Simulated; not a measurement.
# Barriers and T(E) in SiC/NbC, part 4 of 5

Aim: where the metal's Fermi level sits in the semiconductor's gap in SiC/NbC, and what the stack passes. The semiconductor is SiC zinc blende(111), undoped, with its far face capped by hydrogen, and the metal is NbC rock salt(111), with SiC wurtzite(0001) between them (whole bilayers). After relaxation the nearest pair at the metal is C–Si at 1.86 Å, along the normal. The common net has a side of 3.097 Å, which strains the semiconductor by +0.0 %, the layer between by +0.2 % and the metal by -2.7 %, against typed lattice constants near PBE's. The first steps treat the bulk crystals alone.

PBE DFT, plane waves, PAW files (the session's first sound run).

So far. Step 4 (Relaxation): The largest force component on a free atom ends at 0.018 eV/Å. The work functions of the outer faces are 3.38 and 6.87 eV. Step 5 (T(E) from the semiconductor into the metal, atomic …): The semiconductor's channels close between -0.65 and +0.80 eV. In the worse lead the potential repeats within 55 meV, which the program flags as too much for a lead, so the metal lead, which has this step, is on the short side.

### 6. T(E) from the semiconductor into the metal, atomic planes in the barrier 16, gap between the electrodes 22.2 Å

Level of this step: PBE DFT, plane waves, PAW files; ballistic transmission by layer matching between semi-infinite leads.

System of this step: SiC/NbC. The cell holds 44 atoms: 22 C, 15 Si, 6 Nb and 1 H. Its edges and angles: a = 3.097 Å, b = 3.097 Å, c = 68.798 Å, α = 90.0°, β = 90.0°, γ = 120.0°. Regions: left electrode, 14 atoms (7 C and 7 Si); barrier, 16 atoms (8 C and 8 Si); right electrode, 13 atoms (7 C and 6 Nb). Vacuum lies along c.

A thicker layer between them.

File input.yaml:

```yaml
crystal:
  lattice:
    - [3.097, 0.0, 0.0]
    - [-1.5485, 2.6820806755, 0.0]
    - [0.0, 0.0, 68.7977988436]
  atoms:
    - { symbol: C, position: [0.66666667, 0.33333333, 0.1177363249] }
    - { symbol: Si, position: [0.0, 0.0, 0.1269242546] }
    - { symbol: C, position: [0.0, 0.0, 0.1544914606] }
    - { symbol: Si, position: [0.33333333, 0.66666667, 0.1636793903] }
    - { symbol: C, position: [0.33333333, 0.66666667, 0.1912465963] }
    - { symbol: Si, position: [0.66666667, 0.33333333, 0.2004345259] }
    - { symbol: C, position: [0.66666667, 0.33333333, 0.228001732] }
    - { symbol: Si, position: [0.0, 0.0, 0.2371896616] }
    - { symbol: C, position: [0.0, 0.0, 0.2647568677] }
    - { symbol: Si, position: [0.33333333, 0.66666667, 0.2739447973] }
    - { symbol: C, position: [0.33333333, 0.66666667, 0.3015120033] }
    - { symbol: Si, position: [0.66666667, 0.33333333, 0.310699933] }
    - { symbol: C, position: [0.66666667, 0.33333333, 0.3382726295] }
    - { symbol: Si, position: [0.0, 0.0, 0.3474693809] }
    - { symbol: C, position: [0.0, 0.0, 0.3750474954] }
    - { symbol: Si, position: [0.33333333, 0.66666667, 0.3843174493] }
    - { symbol: C, position: [0.33333333, 0.66666667, 0.4119722674] }
    - { symbol: Si, position: [0.0, 0.0, 0.4212342532] }
    - { symbol: C, position: [0.0, 0.0, 0.4488869067] }
    - { symbol: Si, position: [0.33333333, 0.66666667, 0.4581889239] }
    - { symbol: C, position: [0.33333333, 0.66666667, 0.4858800366] }
    - { symbol: Si, position: [0.0, 0.0, 0.4951420224] }
    - { symbol: C, position: [0.0, 0.0, 0.5227946759] }
    - { symbol: Si, position: [0.33333333, 0.66666667, 0.532096693] }
    - { symbol: C, position: [0.33333333, 0.66666667, 0.5597878057] }
    - { symbol: Si, position: [0.0, 0.0, 0.5690497915] }
    - { symbol: C, position: [0.0, 0.0, 0.596702445] }
    - { symbol: Si, position: [0.33333333, 0.66666667, 0.6060044622] }
    - { symbol: C, position: [0.33333333, 0.66666667, 0.6336955748] }
    - { symbol: Si, position: [0.0, 0.0, 0.6430405331] }
    - { symbol: C, position: [0.0, 0.0, 0.6701417728] }
    - { symbol: Nb, position: [0.33333333, 0.66666667, 0.6880763786] }
    - { symbol: C, position: [0.66666667, 0.33333333, 0.7068373373] }
    - { symbol: Nb, position: [0.0, 0.0, 0.7259788595] }
    - { symbol: C, position: [0.33333333, 0.66666667, 0.7451203816] }
    - { symbol: Nb, position: [0.66666667, 0.33333333, 0.7642619037] }
    - { symbol: C, position: [0.0, 0.0, 0.7834034259] }
    - { symbol: Nb, position: [0.33333333, 0.66666667, 0.802544948] }
    - { symbol: C, position: [0.66666667, 0.33333333, 0.8216864701] }
    - { symbol: Nb, position: [0.0, 0.0, 0.8408279923] }
    - { symbol: C, position: [0.33333333, 0.66666667, 0.8599695144] }
    - { symbol: Nb, position: [0.66666667, 0.33333333, 0.8791110366] }
    - { symbol: C, position: [0.0, 0.0, 0.8982525587] }
    - { symbol: H, position: [0.66666667, 0.33333333, 0.1017474413] }
kpoints:
  mp_grid: { grid: [12, 12, 1] }
scf:
  occupations: { method: fermi_dirac, width: 0.1 }
  max_iter: 150
hamiltonian:
  xc: pbe
efield:
  axis: 3
  dipole_correction: true
output:
  transmission:
    kmesh: [18, 18]
    e_range: [-2.5, 2.5]
    de: 0.05
    leads: [[5, 7], [36, 38]]
  dos: { projected: true, e_range: [-6, 5], de: 0.05 }
  write_potential: true
  write_density: true
  volumetric_format: npy
```

Started as:

```console
> dft run input.yaml --threads 4 --pin off --max-ram 16384MiB --backend cpu --events-out ev --progress --plain --runs-dir out
```

Numbers of over 12 decimals in the logs are rounded to 6 here.

The log of the run:

```text
[...]
Crystal: 44 atoms, lattice volume = 571.462 Å³
Basis set: ecut = 420 eV, 11101 PW (Γ)
Bands: 158, of which v1, the nominal top of the filled ones, is band 114 counted from 1 (113 counted from 0)
Symmetry: 6 space group operations
[...]
k-points: 19 of 144 (time reversal used)
[...]
SCF iter   1: F=—  HF=-42395.306893 eV  |F-HF|=—  |Δ(HF+E_count)|=         —  Δρ=7.19e-3  dr2=7.21e0  ethr=1.77e-3  p=-0.179 e·Å  D=-5.68e-2 V/Å  ΔV_dip=3.91 eV  dr2_dipole=3.54e-2  V_vac-E_F(+/−)=6.37/2.41 eV  ⟨swp⟩=8.4  Hψ=16148  notcnv=0  defer=189
[...]
SCF iter  25: F=-42395.121357 eV  HF=-42395.121357 eV  |F-HF|=3.14e-8  |Δ(HF+E_count)|=   3.02e-8  Δρ=1.87e-6  dr2=3.90e-8  ethr=4.41e-11  p=-0.155 e·Å  D=-4.90e-2 V/Å  ΔV_dip=3.37 eV  dr2_dipole=1.12e-8  V_vac-E_F(+/−)=6.53/3.16 eV  ⟨swp⟩=21.0  Hψ=13005  notcnv=0
[...]
SCF 1 converged in 25 iterations: F = -42395.121357 eV  dr2 = 3.90e-8
[...]
transmission: 245 of 2442 steps passed
transmission: 489 of 2442 steps passed
[...]
transmission: 2442 of 2442 steps passed
[...]
SCF converged after 25 iterations
Free energy (F): -42395.121357 eV
[...]
Internal energy: -42394.921803 eV  (E = F + TS)
E sigma→0 (E₀):  -42395.021580 eV
Entropy (-TS):   -0.199554 eV (-4.535 meV/atom)
Fermi energy:    9.090225 eV
Dipole field:    D = -0.048903 V/Å  (p = -0.154440 e·Å, saw-weighted, corrected)
Work function:   Φ+ = 6.5234 eV (in doubt: plateau slope 1.9e-2 eV/Å)   Φ− = 3.1604 eV
[...]
--- Band table (eV; the first three rows and the last of 19) ---
  k-point 0: bands = [... 110 lower, 8.8325, 8.8325, 8.8591, 8.8591, 9.1988, 9.5199, 9.5199, 9.6304, ... 40 higher]
  k-point 1: bands = [... 110 lower, 8.5273, 8.6388, 8.9088, 9.0875, 9.4244, 9.6376, 9.6622, 9.9065, ... 40 higher]
  k-point 2: bands = [... 110 lower, 8.3391, 8.4384, 8.5578, 8.8864, 9.1164, 9.5673, 9.6961, 10.0116, ... 40 higher]
  k-point 18: bands = [... 110 lower, 8.3126, 8.3138, 10.1678, 10.1898, 10.1980, 10.5985, 10.6693, 10.8718, ... 40 higher]
--- Transmission ---
  basis      : 73 plane waves across, 66 finite elements along
  points     : 37, standing for a mesh of 18 x 18
[...]
channels       : 0.000000e0 a spin
[...]
slowest decay  : 0.1483 /Å at (0.5000, 0.0000)
[...]
channels       : 1.092593e0 a spin
[...]
slowest decay  : 0.1245 /Å at (0.3333, 0.2778)
  junction   : crystal 0 to crystal 1, 19.48 to 52.71 Å
    transmission   : 0.000000e0 a spin
[...]
```

It took 3.5 min on 4 threads of Arm Neoverse V2, shared host; peak memory 3.2 GiB.

Numbers from this step:

```
free energy                      : -42395.1214 eV
Fermi energy                     : 9.090 eV
potential step in the lower lead : 1.1 meV
potential step in the upper lead : 54.5 meV
```

One spin. Transmission, zone mean against energy, zero at the Fermi level:

| energy (eV) | transmission, zone mean |
| --- | --- |
| -2.50 | 0.206 |
| -2.35 | 0.160 |
| -2.25 | 0.109 |
| -2.10 | 0.0933 |
| -1.95 | 0.0454 |
| -1.80 | 0.0618 |
| -1.75 | 0.112 |
| -1.70 | 0.0804 |
| -1.55 | 0.0818 |
| -1.40 | 0.0639 |
| -1.35 | 0.0779 |
| -1.30 | 0.0535 |
| -1.15 | 0.0298 |
| -1.00 | 0 |
| -0.90 | 0 |
| -0.75 | 0 |
| -0.60 | 0 |
| -0.45 | 0 |
| -0.35 | 0 |
| -0.20 | 0 |
| -0.05 | 0 |
| 0.00 | 0 |
| 0.05 | 0 |
| 0.20 | 0 |
| 0.35 | 1.3e-8 |
| 0.45 | 2.7e-8 |
| 0.60 | 5.6e-8 |
| 0.75 | 8.9e-8 |
| 0.90 | 3.1e-7 |
| 1.00 | 4.2e-7 |
| 1.15 | 6.0e-7 |
| 1.30 | 1.8e-6 |
| 1.40 | 3.5e-6 |
| 1.55 | 3.6e-6 |
| 1.70 | 6.4e-6 |
| 1.80 | 6.4e-6 |
| 1.95 | 2.3e-5 |
| 2.10 | 6.7e-4 |
| 2.25 | 3.9e-4 |
| 2.35 | 0.00578 |
| 2.50 | 0.00583 |

One spin. The open channels, zone mean by energy, zero at the Fermi level:

| energy (eV) | lower lead | upper lead |
| --- | --- | --- |
| -2.400 | 1.35 | 0.593 |
| -2.200 | 1.24 | 0.444 |
| -2.000 | 0.972 | 0.352 |
| -1.800 | 0.676 | 0.315 |
| -1.600 | 0.472 | 0.367 |
| -1.400 | 0.306 | 0.488 |
| -1.200 | 0.157 | 0.636 |
| -1.000 | 0 | 0.75 |
| -0.800 | 0 | 0.917 |
| -0.600 | 0 | 0.892 |
| -0.400 | 0 | 1.08 |
| -0.200 | 0 | 1.15 |
| 0.000 | 0 | 1.09 |
| 0.200 | 0 | 1.31 |
| 0.400 | 0.00926 | 1.38 |
| 0.600 | 0.0648 | 1.38 |
| 0.800 | 0.102 | 1.43 |
| 1.000 | 0.139 | 1.73 |
| 1.200 | 0.176 | 1.69 |
| 1.400 | 0.269 | 1.58 |
| 1.600 | 0.306 | 1.75 |
| 1.800 | 0.343 | 1.88 |
| 2.000 | 0.472 | 2.16 |
| 2.200 | 0.528 | 1.85 |
| 2.400 | 0.602 | 1.65 |

Projected DOS an atom over height of the atomic layer and energy from the Fermi level. Layers: H C Si C Si C Si C Si C Si C Si C Si C Si C Si C Si C Si C Si C Si C Si C Si C Nb C Nb C Nb C Nb C Nb C Nb C; projections on atoms miss part of the total, and the computed bands can run out at the top of the range; a column is the mean of 3 neighbouring layers, the last of those left over.

Ten even steps from '_' (0.00 states/eV) to '@' (1.61 states/eV), each cell a mean:
```
....::..::..::..::..::........
............::......::..::..++
....::::::..........++----==##
..__..__............--++%%==::
________........____::--++----
____________________::==##==++
____________________::--==----
____________________..::==::::
____________________..::--::::
____________________..::::::--
____________________....::..++
__________________..++::::..==
__________..__....::........++
..::..::..::..::::--..______::
..--::--::--::==--==--......::
::==::--::==--==::----......++
::--::--::------::----::::::::
::==----::--::--::::--====++--
..--::--::--::::::::--@@@@@@::
::::::::::::..::..::::**##**..
::::::::..::..::..::..------..
::::::::::::..::......::--::__
```
Columns: height of the atomic layer (Å) from 7.94 to 61.1 (not evenly spaced); rows upwards: energy from the Fermi level (eV) from -6 to 5.

The semiconductor's channels close between -1.10 and +0.35 eV. In the worse lead the potential repeats within 54 meV, which the program flags as too much for a lead, so the metal lead, which has this step, is on the short side. At one or more of this run's solves the program warned of density in the dipole ramp over its bound, where dipole, forces and levels can be off.

### 7. The first cell with another functional

This step: LDA DFT, plane waves, PAW files; ballistic transmission by layer matching between semi-infinite leads.

System of this step: SiC/NbC. The cell holds 36 atoms: 18 C, 11 Si, 6 Nb and 1 H. Cell: a = 3.097 Å, b = 3.097 Å, c = 58.628 Å, α = 90.0°, β = 90.0°, γ = 120.0°. Regions: left electrode, 14 atoms (7 C and 7 Si); barrier, 8 atoms (4 C and 4 Si); right electrode, 13 atoms (7 C and 6 Nb). Vacuum lies along c.

The first cell is run again with another functional of like gap, which tests the alignment more than the gap.

File input.yaml:

```yaml
crystal:
  lattice:
    - [3.097, 0.0, 0.0]
    - [-1.5485, 2.6820806755, 0.0]
    - [0.0, 0.0, 58.6284151749]
  atoms:
    - { symbol: C, position: [0.66666667, 0.33333333, 0.1381582629] }
    - { symbol: Si, position: [0.0, 0.0, 0.1489398837] }
    - { symbol: C, position: [0.0, 0.0, 0.1812887556] }
    - { symbol: Si, position: [0.33333333, 0.66666667, 0.1920703763] }
    - { symbol: C, position: [0.33333333, 0.66666667, 0.2244192483] }
    - { symbol: Si, position: [0.66666667, 0.33333333, 0.235200869] }
    - { symbol: C, position: [0.66666667, 0.33333333, 0.267549741] }
    - { symbol: Si, position: [0.0, 0.0, 0.2783313617] }
    - { symbol: C, position: [0.0, 0.0, 0.3106802336] }
    - { symbol: Si, position: [0.33333333, 0.66666667, 0.3214618543] }
    - { symbol: C, position: [0.33333333, 0.66666667, 0.3538107263] }
    - { symbol: Si, position: [0.66666667, 0.33333333, 0.364592347] }
    - { symbol: C, position: [0.66666667, 0.33333333, 0.3969476618] }
    - { symbol: Si, position: [0.0, 0.0, 0.4077396344] }
    - { symbol: C, position: [0.0, 0.0, 0.440101307] }
    - { symbol: Si, position: [0.33333333, 0.66666667, 0.4509791794] }
    - { symbol: C, position: [0.33333333, 0.66666667, 0.4834308602] }
    - { symbol: Si, position: [0.0, 0.0, 0.4942993826] }
    - { symbol: C, position: [0.0, 0.0, 0.5267485232] }
    - { symbol: Si, position: [0.33333333, 0.66666667, 0.5376640205] }
    - { symbol: C, position: [0.33333333, 0.66666667, 0.5701582913] }
    - { symbol: Si, position: [0.0, 0.0, 0.581124178] }
    - { symbol: C, position: [0.0, 0.0, 0.6129262595] }
    - { symbol: Nb, position: [0.33333333, 0.66666667, 0.6339717099] }
    - { symbol: C, position: [0.66666667, 0.33333333, 0.6559868481] }
    - { symbol: Nb, position: [0.0, 0.0, 0.6784485603] }
    - { symbol: C, position: [0.33333333, 0.66666667, 0.7009102725] }
    - { symbol: Nb, position: [0.66666667, 0.33333333, 0.7233719848] }
    - { symbol: C, position: [0.0, 0.0, 0.745833697] }
    - { symbol: Nb, position: [0.33333333, 0.66666667, 0.7682954092] }
    - { symbol: C, position: [0.66666667, 0.33333333, 0.7907571214] }
    - { symbol: Nb, position: [0.0, 0.0, 0.8132188336] }
    - { symbol: C, position: [0.33333333, 0.66666667, 0.8356805459] }
    - { symbol: Nb, position: [0.66666667, 0.33333333, 0.8581422581] }
    - { symbol: C, position: [0.0, 0.0, 0.8806039703] }
    - { symbol: H, position: [0.66666667, 0.33333333, 0.1193960297] }
kpoints:
  mp_grid: { grid: [12, 12, 1] }
scf:
  occupations: { method: fermi_dirac, width: 0.1 }
  max_iter: 150
hamiltonian:
  xc: lda
efield:
  axis: 3
  dipole_correction: true
output:
  transmission:
    kmesh: [18, 18]
    e_range: [-2.5, 2.5]
    de: 0.05
    leads: [[5, 7], [28, 30]]
  dos: { projected: true, e_range: [-6, 5], de: 0.05 }
  write_potential: true
  write_density: true
  volumetric_format: npy
```

The log of the run:

```text
[...]
Crystal: 36 atoms, lattice volume = 486.991 Å³
Basis set: ecut = 420 eV, 9483 PW (Γ)
Bands: 134, of which v1, the nominal top of the filled ones, is band 98 counted from 1 (97 counted from 0)
Symmetry: 6 space group operations
[...]
k-points: 19 of 144 (time reversal used)
[...]
SCF iter   1: F=—  HF=-37748.381514 eV  |F-HF|=—  |Δ(HF+E_count)|=         —  Δρ=8.31e-3  dr2=5.04e0  ethr=1.77e-3  p=-0.182 e·Å  D=-6.77e-2 V/Å  ΔV_dip=3.97 eV  dr2_dipole=2.42e-1  V_vac-E_F(+/−)=6.56/2.56 eV  ⟨swp⟩=8.2  Hψ=13586  notcnv=0  defer=109
[...]
SCF iter  17: F=-37748.200475 eV  HF=-37748.200475 eV  |F-HF|=9.27e-8  |Δ(HF+E_count)|=   1.75e-8  Δρ=2.02e-6  dr2=6.79e-8  ethr=5.13e-11  p=-0.137 e·Å  D=-5.10e-2 V/Å  ΔV_dip=2.99 eV  dr2_dipole=4.12e-8  V_vac-E_F(+/−)=6.77/3.78 eV  ⟨swp⟩=19.6  Hψ=9901  notcnv=0
[...]
SCF 1 converged in 17 iterations: F = -37748.200475 eV  dr2 = 6.79e-8
[...]
transmission: 174 of 1739 steps passed
transmission: 348 of 1739 steps passed
[...]
transmission: 1739 of 1739 steps passed
[...]
SCF converged after 17 iterations
Free energy (F): -37748.200475 eV
[...]
Internal energy: -37747.999515 eV  (E = F + TS)
E sigma→0 (E₀):  -37748.099995 eV
Entropy (-TS):   -0.200960 eV (-5.582 meV/atom)
Fermi energy:    8.463962 eV
Dipole field:    D = -0.050786 V/Å  (p = -0.136680 e·Å, saw-weighted, corrected)
Work function:   Φ+ = 6.7631 eV   Φ− = 3.7857 eV
[...]
--- Band table (eV; the first three rows and the last of 19) ---
  k-point 0: bands = [... 94 lower, 8.1971, 8.1971, 8.2369, 8.2369, 8.5755, 8.8830, 8.8830, 9.0135, ... 32 higher]
  k-point 1: bands = [... 94 lower, 7.9001, 8.0260, 8.2796, 8.4647, 8.7949, 9.0165, 9.0282, 9.2753, ... 32 higher]
  k-point 2: bands = [... 94 lower, 7.7072, 7.8269, 7.9317, 8.2517, 8.4910, 8.9324, 9.0665, 9.3908, ... 32 higher]
  k-point 18: bands = [... 94 lower, 7.6798, 7.7189, 9.5431, 9.5638, 9.5714, 9.9699, 10.0412, 10.2350, ... 32 higher]
--- Transmission ---
  basis      : 73 plane waves across, 47 finite elements along
  points     : 37, standing for a mesh of 18 x 18
[...]
channels       : 0.000000e0 a spin
[...]
slowest decay  : 0.1689 /Å at (0.0000, 0.0000)
[...]
channels       : 1.111111e0 a spin
[...]
slowest decay  : 0.1249 /Å at (0.3333, 0.2778)
  junction   : crystal 0 to crystal 1, 19.48 to 42.54 Å
    transmission   : 0.000000e0 a spin
[...]
```

The job ended after 2.4 min (4 threads; peak memory 2.4 GiB; 9.1 min of CPU time).

Numbers from this step:

| Item | Value |
| --- | --- |
| free energy | -37748.2005 eV |
| Fermi energy | 8.464 eV |
| channels of the upper lead | 1.111 |
| potential step in the lower lead | 5.7 meV |
| potential step in the upper lead | 53.2 meV |

One spin. The transmission, zone mean by energy, zero at the Fermi level:

| energy (eV) | transmission, zone mean |
| --- | --- |
| -2.50 | 0.240 |
| -2.35 | 0.196 |
| -2.25 | 0.131 |
| -2.10 | 0.150 |
| -1.95 | 0.108 |
| -1.85 | 0.130 |
| -1.80 | 0.109 |
| -1.75 | 0.152 |
| -1.70 | 0.134 |
| -1.55 | 0.118 |
| -1.40 | 0.173 |
| -1.30 | 0.0993 |
| -1.20 | 0.148 |
| -1.15 | 0.125 |
| -1.00 | 0.0770 |
| -0.90 | 0.0445 |
| -0.75 | 0.0298 |
| -0.60 | 0.00578 |
| -0.45 | 0 |
| -0.35 | 0 |
| -0.20 | 0 |
| -0.05 | 0 |
| 0.00 | 0 |
| 0.05 | 0 |
| 0.20 | 0 |
| 0.35 | 0 |
| 0.45 | 0 |
| 0.60 | 0 |
| 0.75 | 0 |
| 0.90 | 1.2e-4 |
| 1.00 | 2.9e-4 |
| 1.15 | 5.2e-4 |
| 1.30 | 9.7e-4 |
| 1.40 | 0.00128 |
| 1.55 | 0.00193 |
| 1.70 | 0.00160 |
| 1.80 | 0.00136 |
| 1.95 | 7.3e-4 |
| 2.10 | 0.00149 |
| 2.25 | 4.6e-4 |
| 2.35 | 0.00113 |
| 2.50 | 0.00341 |

One spin. Open channels, zone mean against energy, zero at the Fermi level:

| energy (eV) | lower lead | upper lead |
| --- | --- | --- |
| -2.50 | 1.67 | 0.704 |
| -2.35 | 1.65 | 0.537 |
| -2.25 | 1.58 | 0.426 |
| -2.10 | 1.52 | 0.444 |
| -1.95 | 1.39 | 0.333 |
| -1.80 | 1.32 | 0.315 |
| -1.70 | 1.17 | 0.312 |
| -1.55 | 0.972 | 0.367 |
| -1.40 | 0.75 | 0.506 |
| -1.30 | 0.657 | 0.562 |
| -1.15 | 0.472 | 0.657 |
| -1.00 | 0.398 | 0.75 |
| -0.90 | 0.306 | 0.861 |
| -0.75 | 0.157 | 0.917 |
| -0.60 | 0.0463 | 0.892 |
| -0.45 | 0 | 1.06 |
| -0.35 | 0 | 1.08 |
| -0.20 | 0 | 1.15 |
| -0.05 | 0 | 1.07 |
| 0.00 | 0 | 1.11 |
| 0.05 | 0 | 1.17 |
| 0.20 | 0 | 1.31 |
| 0.35 | 0 | 1.37 |
| 0.45 | 0 | 1.36 |
| 0.60 | 0 | 1.38 |
| 0.75 | 0 | 1.43 |
| 0.90 | 0.0278 | 1.56 |
| 1.00 | 0.0648 | 1.73 |
| 1.15 | 0.0648 | 1.69 |
| 1.30 | 0.120 | 1.75 |
| 1.40 | 0.139 | 1.62 |
| 1.55 | 0.176 | 1.62 |
| 1.70 | 0.213 | 1.78 |
| 1.80 | 0.231 | 1.90 |
| 1.95 | 0.306 | 2.09 |
| 2.10 | 0.343 | 2 |
| 2.25 | 0.361 | 1.74 |
| 2.35 | 0.435 | 1.70 |
| 2.50 | 0.472 | 1.41 |

Projected DOS an atom over height of the atomic layer and energy from the Fermi level. Layers: H C Si C Si C Si C Si C Si C Si C Si C Si C Si C Si C Si C Nb C Nb C Nb C Nb C Nb C Nb C; projections on atoms miss part of the total, and the computed bands can run out at the top of the range; a column is the mean of 3 neighbouring layers, the last of those left over.

Ten even steps from '_' (0.00 states/eV) to '@' (1.66 states/eV), each cell a mean:
```
............::..........
....::::::......::....==
..__............**::==++
________........**++##::
________________==--++::
________________++==##==
________________==--==::
________________--::==::
________________::::--::
________________::::::::
______________........--
______________==--::::--
......::..::......__..--
..--::--::--::--..____..
::--::--::==--==......::
::--::--::--::--::....==
::------::--::--::::::::
..--::--::::::::++--====
::::::::::::::::%%@@@@==
::::::::..::....==****::
::::..::..::::..------..
................::::::..
```
Columns: height of the atomic layer (Å) from 7.94 to 50.3 (not evenly spaced); rows upwards: energy from the Fermi level (eV) from -6 to 5.

The semiconductor's channels close between -0.60 and +0.80 eV. In the worse lead the potential repeats within 53 meV, which the program flags as too much for a lead, so the metal lead, which has this step, is on the short side. At one or more of this run's solves the program warned of density in the dipole ramp over its bound, where dipole, forces and levels can be off.

[end of part 4 of 5]

[Logs are printed without paths, hosts, clocks, repeated set-up lines and the standing remarks that a program may print on its own settings, such as how far it seeks lower states.]

[Hosts, paths, dates, database ids (printed as entryN), source tags and the programs' standing remarks are cut or masked in the printed files.]
